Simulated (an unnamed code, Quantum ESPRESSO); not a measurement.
# Work-function anisotropy of V, part 2 of 7

Which face of V holds its electrons most tightly, and does packing explain the order?

Quantum ESPRESSO 7.5; plane-wave DFT, PBE, GBRV ultrasoft pseudopotentials; geometry and cross-check by the unnamed code with PAW datasets.

So far. Step 2 (Relaxation with the unnamed code of (110)): The relaxation lowers the energy by 15 meV an atom. Held were the atoms numbered 3, 4 and 5; the forces quoted are those on the free ones.

## Step 3: SCF with pw.x of (110), PBE

Both faces of the slab are alike, so a plain periodic cell serves and symmetry is kept.

Level of this step: plane-wave DFT, PBE, GBRV ultrasoft pseudopotentials (Quantum ESPRESSO 7.5).

Contents of 110.pbe.in:

```
&control
  prefix = '110.pbe'
  outdir = './out'
  pseudo_dir = './pseudo'
  calculation = 'scf'
  tprnfor = .true.
/
&system
  ibrav = 0
  nat = 7
  ntyp = 1
  ecutwfc = 40
  ecutrho = 200
  occupations = 'smearing'
  smearing = 'mv'
  degauss = 0.02
/
&electrons
  conv_thr = 1e-07
  mixing_beta = 0.4
  electron_maxstep = 120
  mixing_mode = 'local-TF'
/
ATOMIC_SPECIES
  V   50.9415  v_pbe_v1.4.uspp.F.UPF
CELL_PARAMETERS angstrom
  2.13546247920000 -1.51000000000000 0.00000000000000
  2.13546247920000 1.51000000000000 0.00000000000000
  0.00000000000000 0.00000000000000 28.81277487510000
ATOMIC_POSITIONS crystal
  V   0.000000000000 0.000000000000 0.284231503819
  V   0.500000000000 0.500000000000 0.352743078156
  V   0.000000000000 0.000000000000 0.425884872600
  V   0.500000000000 0.500000000000 0.500000000000
  V   0.000000000000 0.000000000000 0.574115127400
  V   0.500000000000 0.500000000000 0.647256921880
  V   0.000000000000 0.000000000000 0.715768495787
K_POINTS automatic
  12 12 1 0 0 0
```

Run with:

```bash
> OMP_NUM_THREADS=1 mpirun -n 4 pw.x -nk 4 -in 110.pbe.in > 110.pbe.out
```

Output:

```text
Program PWSCF v.7.5 starts
[citation notice left out]

     Parallel version (MPI & OpenMP), running on       4 processor cores
     Number of MPI processes:                 4
     Threads/MPI process:                     1

     MPI processes distributed on     1 nodes
[...]
Current dimensions of program PWSCF are:
     Max number of different atomic species (ntypx) = 10
     Max number of k-points (npk) =  40000
     Max angular momentum in pseudopotentials (lmaxx) =  4
     Message from routine setup:
     using ibrav=0 with symmetry is DISCOURAGED, use correct ibrav instead

     K-points division:     npool     =       4
     Subspace diagonalization in iterative solution of the eigenvalue problem:
     a serial algorithm will be used

     G-vector sticks info
     --------------------
     sticks:   dense  smooth     PW     G-vecs:    dense   smooth      PW
     Sum         367     283     99                59811    42613    8417

     Using Slab Decomposition

     bravais-lattice index     =            0
     lattice parameter (alat)  =       4.9424  a.u.
     unit-cell volume          =    1253.9510 (a.u.)^3
     number of atoms/cell      =            7
     number of atomic types    =            1
     number of electrons       =        91.00
     number of Kohn-Sham states=           55
     kinetic-energy cutoff     =      40.0000  Ry
     charge density cutoff     =     200.0000  Ry
     scf convergence threshold =      1.0E-07
     mixing beta               =       0.4000
     number of iterations used =            8  local-TF  mixing
     Exchange-correlation=  SLA  PW   PBX  PBC
                           (   1   4   3   4   0   0   0)

     celldm(1)=   4.942384  celldm(2)=   0.000000  celldm(3)=   0.000000
     celldm(4)=   0.000000  celldm(5)=   0.000000  celldm(6)=   0.000000

     crystal axes: (cart. coord. in units of alat)
               a(1) = (   0.816497  -0.577350   0.000000 )
               a(2) = (   0.816497   0.577350   0.000000 )
               a(3) = (   0.000000   0.000000  11.016598 )

     reciprocal axes: (cart. coord. in units 2 pi/alat)
               b(1) = (  0.612372 -0.866025  0.000000 )
               b(2) = (  0.612372  0.866025 -0.000000 )
               b(3) = ( -0.000000  0.000000  0.090772 )

     PseudoPot. # 1 for V  read from file:
     ./pseudo/v_pbe_v1.4.uspp.F.UPF
     Pseudo is Ultrasoft + core correction, Zval = 13.0
     Generated by new atomic code, or converted to UPF format
     Using radial grid of  853 points,  6 beta functions with:
                l(1) =   0
                l(2) =   0
                l(3) =   1
                l(4) =   1
                l(5) =   2
                l(6) =   2
     Q(r) pseudized with  8 coefficients,  rinner =    1.100   1.100   1.100
                                                       1.100   1.100

     atomic species   valence    mass     pseudopotential
     V                13.00    50.94150     V ( 1.00)

      8 Sym. Ops., with inversion, found

   Cartesian axes

     site n.     atom                  positions (alat units)
         1        V      tau(   1) = (   0.0000000   0.0000000   3.1312643  )
         2        V      tau(   2) = (   0.8164966   0.0000000   3.8860288  )
         3        V      tau(   3) = (   0.0000000   0.0000000   4.6918025  )
         4        V      tau(   4) = (   0.8164966   0.0000000   5.5082991  )
         5        V      tau(   5) = (   0.0000000   0.0000000   6.3247957  )
         6        V      tau(   6) = (   0.8164966   0.0000000   7.1305695  )
         7        V      tau(   7) = (   0.0000000   0.0000000   7.8853339  )

     number of k points=    43  Marzari-Vanderbilt smearing, width (Ry)=  0.0200
                       cart. coord. in units 2pi/alat
        k(    1) = (   0.0000000   0.0000000   0.0000000), wk =   0.0138889
        k(    2) = (   0.0510310   0.0721688   0.0000000), wk =   0.0555556
        k(    3) = (   0.1020621   0.1443376   0.0000000), wk =   0.0555556
        k(    4) = (   0.1530931   0.2165064   0.0000000), wk =   0.0555556
        k(    5) = (   0.2041241   0.2886751   0.0000000), wk =   0.0555556
        k(    6) = (   0.2551552   0.3608439   0.0000000), wk =   0.0555556
        k(    7) = (  -0.3061862  -0.4330127   0.0000000), wk =   0.0277778
        k(    8) = (   0.1020621   0.0000000   0.0000000), wk =   0.0277778
        k(    9) = (   0.1530931   0.0721688   0.0000000), wk =   0.0555556
        k(   10) = (   0.2041241   0.1443376   0.0000000), wk =   0.0555556
[...]
k(   43) = (  -0.6123724   0.0000000   0.0000000), wk =   0.0138889

     Dense  grid:    59811 G-vectors     FFT dimensions: (  24,  24, 250)

     Smooth grid:    42613 G-vectors     FFT dimensions: (  20,  20, 225)

     Check: negative core charge=   -0.000004

     Initial potential from superposition of free atoms

     starting charge      90.9914, renormalised to      91.0000

     negative rho (up, down):  1.021E-02 0.000E+00
     Starting wfcs are   70 randomized atomic wfcs

     Self-consistent Calculation

     iteration #  1     ecut=    40.00 Ry     beta= 0.40
     Davidson diagonalization with overlap
     ethr =  1.00E-02,  avg # of iterations =  2.9

     negative rho (up, down):  1.164E-02 0.000E+00

     total energy              =   -1015.29641924 Ry
     estimated scf accuracy    <      14.13576605 Ry

     iteration #  2     ecut=    40.00 Ry     beta= 0.40
[...]
negative rho (up, down):  1.261E-02 0.000E+00

[...]
total energy              =   -1015.40701326 Ry
     estimated scf accuracy    <       1.32664030 Ry

     iteration #  3     ecut=    40.00 Ry     beta= 0.40
[...]
negative rho (up, down):  1.381E-02 0.000E+00

[...]
total energy              =   -1015.37114507 Ry
     estimated scf accuracy    <       2.35996425 Ry

     iteration #  4     ecut=    40.00 Ry     beta= 0.40
[...]
negative rho (up, down):  1.443E-02 0.000E+00

[...]
total energy              =   -1015.36478524 Ry
     estimated scf accuracy    <       0.41541586 Ry

     iteration #  5     ecut=    40.00 Ry     beta= 0.40
[...]
estimated scf accuracy    <       0.00432645 Ry

     iteration # 12     ecut=    40.00 Ry     beta= 0.40
[...]
c_bands:  1 eigenvalues not converged
[...]
negative rho (up, down):  3.152E-02 0.000E+00

[...]
total energy              =   -1015.37672942 Ry
     estimated scf accuracy    <       0.00313162 Ry

     iteration # 13     ecut=    40.00 Ry     beta= 0.40
[...]
negative rho (up, down):  2.657E-02 0.000E+00

[...]
total energy              =   -1015.37647779 Ry
     estimated scf accuracy    <       0.00455620 Ry

     iteration # 14     ecut=    40.00 Ry     beta= 0.40
[...]
negative rho (up, down):  1.623E-02 0.000E+00

[...]
total energy              =   -1015.37637723 Ry
     estimated scf accuracy    <       0.00083484 Ry

     iteration # 15     ecut=    40.00 Ry     beta= 0.40
[...]
negative rho (up, down):  1.607E-02 0.000E+00

[...]
total energy              =   -1015.37642893 Ry
     estimated scf accuracy    <       0.00072117 Ry

     iteration # 16     ecut=    40.00 Ry     beta= 0.40
[...]
negative rho (up, down):  1.460E-02 0.000E+00

[...]
total energy              =   -1015.37639492 Ry
     estimated scf accuracy    <       0.00031734 Ry

     iteration # 17     ecut=    40.00 Ry     beta= 0.40
[...]
negative rho (up, down):  1.431E-02 0.000E+00

[...]
total energy              =   -1015.37640692 Ry
     estimated scf accuracy    <       0.00001470 Ry

     iteration # 18     ecut=    40.00 Ry     beta= 0.40
[...]
negative rho (up, down):  1.409E-02 0.000E+00

[...]
total energy              =   -1015.37641045 Ry
     estimated scf accuracy    <       0.00000236 Ry

     iteration # 19     ecut=    40.00 Ry     beta= 0.40
[...]
negative rho (up, down):  1.401E-02 0.000E+00

[...]
total energy              =   -1015.37641195 Ry
     estimated scf accuracy    <       0.00000116 Ry

     iteration # 20     ecut=    40.00 Ry     beta= 0.40
[...]
negative rho (up, down):  1.397E-02 0.000E+00

[...]
total energy              =   -1015.37641224 Ry
     estimated scf accuracy    <       0.00000048 Ry

     iteration # 21     ecut=    40.00 Ry     beta= 0.40
[...]
negative rho (up, down):  1.397E-02 0.000E+00

[...]
End of self-consistent calculation

          k = 0.0000 0.0000 0.0000 (  5285 PWs)   bands (ev):

   -57.5893 -57.5890 -57.4681 -57.4332 -57.3738 -57.3364 -57.3092 -31.7356
   -31.7127 -31.5211 -31.3330 -31.1731 -31.1718 -31.1042 -31.0533 -30.9912
   -30.9791 -30.9791 -30.9359 -30.9055 -30.8659 -30.8659 -30.8434 -30.8427
   -30.8261 -30.8255 -30.8186 -30.8175  -0.1759   0.2526   0.9841   1.8460
     2.5454   2.8952   3.0650   5.0724   5.1226   5.4357   5.7912   5.8750
     5.9183   6.1640   6.4510   6.4517   6.4763   6.6007   6.6290   6.6332
     6.7536   6.7817   7.3924   7.4463   7.8422   8.2146   8.2175

          k = 0.0510 0.0722 0.0000 (  5293 PWs)   bands (ev):

   -57.5811 -57.5809 -57.4599 -57.4266 -57.3689 -57.3330 -57.3062 -31.7202
   -31.7011 -31.5188 -31.3516 -31.2108 -31.1879 -31.1133 -31.0701 -31.0039
   -31.0027 -30.9866 -30.9682 -30.8998 -30.8944 -30.8795 -30.8689 -30.8527
   -30.8453 -30.8426 -30.8291 -30.8238   0.0279   0.4504   1.1728   2.0278
     2.7265   3.0710   3.2319   5.0934   5.1376   5.4403   5.7867   5.8025
     5.8611   6.1551   6.2882   6.2900   6.4680   6.5246   6.5342   6.7123
     6.7197   6.9892   7.0935   7.3494   7.5584   8.0916   8.1367

          k = 0.1021 0.1443 0.0000 (  5300 PWs)   bands (ev):

   -57.5586 -57.5584 -57.4371 -57.4084 -57.3557 -57.3239 -57.2985 -31.6795
   -31.6714 -31.5165 -31.4094 -31.3086 -31.2521 -31.1659 -31.1346 -31.0656
   -31.0495 -31.0310 -31.0077 -30.9803 -30.9472 -30.9037 -30.9007 -30.8876
   -30.8704 -30.8641 -30.8288 -30.8279   0.6100   1.0075   1.6907   2.5091
     3.2013   3.5447   3.6866   5.1035   5.1087   5.3647   5.6685   5.7082
     5.7317   5.9553   5.9868   6.1109   6.1858   6.3197   6.3949   6.5012
     6.6101   7.0432   7.0575   7.4216   7.8569   8.0488   8.1418

          k = 0.1531 0.2165 0.0000 (  5282 PWs)   bands (ev):

   -57.5272 -57.5271 -57.4042 -57.3824 -57.3380 -57.3128 -57.2897 -31.6428
   -31.6401 -31.5306 -31.5065 -31.4242 -31.3673 -31.2844 -31.2388 -31.1829
   -31.1379 -31.0638 -31.0561 -31.0517 -30.9831 -30.9403 -30.9258 -30.9083
   -30.8809 -30.8608 -30.8305 -30.8295   1.4784   1.8034   2.3706   3.0530
     3.6708   4.0772   4.2671   4.9823   5.0497   5.2484   5.5449   5.6829
     5.7006   5.7307   5.7999   5.8879   5.9635   6.0359   6.0590   6.1100
     6.1755   7.6159   7.6275   7.9867   8.0501   8.2067   8.2131

          k = 0.2041 0.2887 0.0000 (  5326 PWs)   bands (ev):

   -57.4951 -57.4951 -57.3675 -57.3542 -57.3207 -57.3045 -57.2844 -31.6609
   -31.6589 -31.6158 -31.6107 -31.4803 -31.4789 -31.3785 -31.3714 -31.2794
   -31.1817 -31.1165 -31.0975 -31.0746 -31.0178 -30.9644 -30.9544 -30.9108
   -30.8785 -30.8596 -30.8326 -30.8304   2.4599   2.6019   2.9067   3.3068
     3.7177   4.1132   4.4937   5.1158   5.1687   5.2558   5.3681   5.4855
     5.4904   5.6364   5.7630   5.8397   5.8760   6.0622   6.1647   6.3150
     6.3835   8.0751   8.1487   8.2943   8.3111   8.3906   8.4453

          k = 0.2552 0.3608 0.0000 (  5345 PWs)   bands (ev):

   -57.4710 -57.4710 -57.3341 -57.3292 -57.3092 -57.3032 -57.2864 -31.7313
   -31.7276 -31.6913 -31.6826 -31.5697 -31.5518 -31.4911 -31.3303 -31.2858
   -31.1869 -31.1502 -31.1323 -31.0991 -31.0651 -30.9779 -30.9745 -30.9033
   -30.8694 -30.8664 -30.8325 -30.8323   3.0958   3.1130   3.2572   3.3078
     3.6144   3.9209   4.2883   5.1360   5.1806   5.2281   5.2887   5.2986
     5.3221   5.3738   5.7761   5.9029   6.1078   6.4259   6.8133   7.0290
     7.3222   8.1908   8.2694   8.4498   8.5024   8.5360   8.5548

[...]
the Fermi energy is     6.2546 ev

!    total energy              =   -1015.37641226 Ry
     estimated scf accuracy    <       0.00000006 Ry
     smearing contrib. (-TS)   =       0.00224167 Ry
     internal energy E=F+TS    =   -1015.37865393 Ry

     The total energy is F=E-TS. E is the sum of the following terms:
     one-electron contribution =  -10392.50409520 Ry
     hartree contribution      =    5204.67469017 Ry
     xc contribution           =    -137.34332884 Ry
     ewald contribution        =    4309.79407994 Ry

     convergence has been achieved in  21 iterations

     negative rho (up, down):  1.397E-02 0.000E+00

     Forces acting on atoms (cartesian axes, Ry/au):

     atom    1 type  1   force =     0.00000000    0.00000000    0.00186940
     atom    2 type  1   force =     0.00000000    0.00000000   -0.00076782
     atom    3 type  1   force =     0.00000000    0.00000000    0.00597047
     atom    4 type  1   force =     0.00000000    0.00000000    0.00000000
     atom    5 type  1   force =     0.00000000    0.00000000   -0.00597047
     atom    6 type  1   force =     0.00000000    0.00000000    0.00076782
     atom    7 type  1   force =     0.00000000    0.00000000   -0.00186940

     Total force =     0.008914     Total SCF correction =     0.001334
     SCF correction compared to forces is large: reduce conv_thr to get better values

[...]
=------------------------------------------------------------------------------=
   JOB DONE.
=------------------------------------------------------------------------------=
```

Read from the output:

* free energy: -13814.8999 eV
* Fermi energy: 6.255 eV

## Step 4: Potential by pp.x of (110)

The vacuum level is read from the electrostatic potential (plot_num = 11), averaged over planes.

Contents of 110.pbe.pot.in:

```
&inputpp
  prefix = '110.pbe'
  outdir = './out'
  filplot = '110.pbe.pot.dat'
  plot_num = 11
/
```

Run with:

```bash
> OMP_NUM_THREADS=1 mpirun -n 4 pp.x -in 110.pbe.pot.in > 110.pbe.pot.out
```

Output:

```text
[banner, memory and clock lines left out]
Program POST-PROC v.7.5 starts

          URL

     ./out/110.pbe.save/

     IMPORTANT: XC functional enforced from input :
     Exchange-correlation= PBE
                           (   1   4   3   4   0   0   0)
     Any further DFT definition will be discarded
     Please, verify this is what you really want

     Check: negative core charge=   -0.000004

     negative rho (up, down):  1.397E-02 0.000E+00

     Calling punch_plot, plot_num =  11
     Writing data to file  110.pbe.pot.dat
     Message from routine chdens:
     namelist plot not found or invalid, exiting
```

Read from the output:

- work function of the upper face: 4.734 eV
- slope of the potential above: 7.48e-4 eV/Å
- upper vacuum line continued to the top atoms, over the Fermi level: 4.730 eV
- work function of the lower face: 4.734 eV
- slope of the potential below: -5.00e-4 eV/Å
- lower vacuum line continued to the bottom atoms, over the Fermi level: 4.731 eV

The potential energy, planar mean oscillates, so the rows of the table below give means over windows of 2.07 Å about each position, cut where the curve ends. Its maxima inside the range that stand out by 2 % of the span (Å: eV): 9.2: -2.47, 11.2: -1.30, 13.4: -1.06, 15.4: -1.06, 17.6: -1.30, 19.6: -2.47. Its minima: 8.2: -20.9, 10.1: -20.6, 12.2: -20.4, 14.4: -20.6, 16.6: -20.4, 18.7: -20.6, 20.6: -20.9.

Electrostatic potential energy of an electron; zero at the Fermi level. Potential energy, planar mean against z; means over each step:

z (Å), potential energy, planar mean (eV) and a bar from the least value:
```
     1.03        4.7 ##############################
     3.10        4.7 ##############################
     5.17        4.6 ##############################
     7.24       -5.0 ############
     9.31      -11.4 
    11.38      -10.0 ###
    13.45       -9.7 ###
    15.52       -9.7 ###
    17.59      -10.0 ###
    19.66      -11.5 
    21.73       -3.0 ################
    23.80        4.6 ##############################
    25.87        4.7 ##############################
    27.94        4.7 ##############################
```

## Step 5: SCF with pw.x of (110), PBEsol

The same atoms under a second functional.

Level of this step: plane-wave DFT, PBEsol, GBRV ultrasoft pseudopotentials (Quantum ESPRESSO 7.5).

110.pbesol.in is the input of step 3 with these lines changed:

```diff
@@ -1,3 +1,3 @@
 &control
-  prefix = '110.pbe'
+  prefix = '110.pbesol'
   outdir = './out'
@@ -24,3 +24,3 @@
 ATOMIC_SPECIES
-  V   50.9415  v_pbe_v1.4.uspp.F.UPF
+  V   50.9415  v_pbesol_v1.4.uspp.F.UPF
 CELL_PARAMETERS angstrom
```

Run with:

```bash
> OMP_NUM_THREADS=1 mpirun -n 4 pw.x -nk 4 -in 110.pbesol.in > 110.pbesol.out
```

Output:

```text
[banner, memory and clock lines left out]
Program PWSCF v.7.5 starts
[...]
Message from routine setup:
[...]
number of electrons       =        91.00
     number of Kohn-Sham states=           55
     kinetic-energy cutoff     =      40.0000  Ry
     charge density cutoff     =     200.0000  Ry
[...]
number of k points=    43  Marzari-Vanderbilt smearing, width (Ry)=  0.0200
[...]
Dense  grid:    59811 G-vectors     FFT dimensions: (  24,  24, 250)
[...]
negative rho (up, down):  8.395E-03 0.000E+00
     Starting wfcs are   70 randomized atomic wfcs
[...]
negative rho (up, down):  9.620E-03 0.000E+00
[...]
estimated scf accuracy    <      13.93621727 Ry
[...]
negative rho (up, down):  1.063E-02 0.000E+00
[...]
estimated scf accuracy    <       1.23602298 Ry
[...]
negative rho (up, down):  1.188E-02 0.000E+00
[...]
estimated scf accuracy    <       2.27100679 Ry
[...]
negative rho (up, down):  1.240E-02 0.000E+00
[...]
estimated scf accuracy    <       0.35467185 Ry
[...]
negative rho (up, down):  1.146E-02 0.000E+00
[...]
estimated scf accuracy    <       0.05344186 Ry
[...]
negative rho (up, down):  1.141E-02 0.000E+00
[...]
estimated scf accuracy    <       0.26829786 Ry
[...]
negative rho (up, down):  1.204E-02 0.000E+00
[...]
estimated scf accuracy    <       0.09871239 Ry
[...]
negative rho (up, down):  1.179E-02 0.000E+00
[...]
estimated scf accuracy    <       0.02540522 Ry
[...]
negative rho (up, down):  1.182E-02 0.000E+00
[...]
estimated scf accuracy    <       0.13602268 Ry
[...]
negative rho (up, down):  2.489E-02 0.000E+00
[...]
estimated scf accuracy    <       0.39919241 Ry
[...]
negative rho (up, down):  2.356E-02 0.000E+00
[...]
estimated scf accuracy    <       0.00474645 Ry
[...]
negative rho (up, down):  3.015E-02 0.000E+00
[...]
estimated scf accuracy    <       0.00428888 Ry
[...]
negative rho (up, down):  2.482E-02 0.000E+00
[...]
estimated scf accuracy    <       0.00202386 Ry
[...]
negative rho (up, down):  1.536E-02 0.000E+00
[...]
estimated scf accuracy    <       0.00050915 Ry
[...]
negative rho (up, down):  1.495E-02 0.000E+00
[...]
estimated scf accuracy    <       0.00015439 Ry
[...]
negative rho (up, down):  1.225E-02 0.000E+00
[...]
estimated scf accuracy    <       0.00003304 Ry
[...]
negative rho (up, down):  1.221E-02 0.000E+00
[...]
estimated scf accuracy    <       0.00001328 Ry
[...]
negative rho (up, down):  1.204E-02 0.000E+00
[...]
estimated scf accuracy    <       0.00000157 Ry
[...]
negative rho (up, down):  1.199E-02 0.000E+00
[...]
estimated scf accuracy    <       0.00000046 Ry
[...]
negative rho (up, down):  1.198E-02 0.000E+00
[...]
the Fermi energy is     6.1372 ev
!    total energy              =   -1014.70644015 Ry
     estimated scf accuracy    <       0.00000004 Ry
     smearing contrib. (-TS)   =       0.00220799 Ry
     internal energy E=F+TS    =   -1014.70864814 Ry
[...]
one-electron contribution =  -10392.83796969 Ry
     hartree contribution      =    5204.25082179 Ry
     xc contribution           =    -135.91558018 Ry
     ewald contribution        =    4309.79407994 Ry
     convergence has been achieved in  20 iterations
     negative rho (up, down):  1.198E-02 0.000E+00
[...]
Total force =     0.022119     Total SCF correction =     0.000482
[...]
```

Read from the output:

```
free energy  : -13805.7844 eV
Fermi energy : 6.137 eV
```

[end of part 2 of 7]

[Logs are printed without paths, hosts, clocks, repeated set-up lines and the standing remarks that a program may print on its own settings, such as how far it seeks lower states.]

[Hosts, paths, dates, database ids (printed as entryN), source tags and the programs' standing remarks are cut or masked in the printed files.]

[Maps of the electrostatic potential energy from the unnamed code leave out the sawtooth potential of an applied field or a dipole correction, so their vacuum need not be flat; planar profiles and work functions include it.]
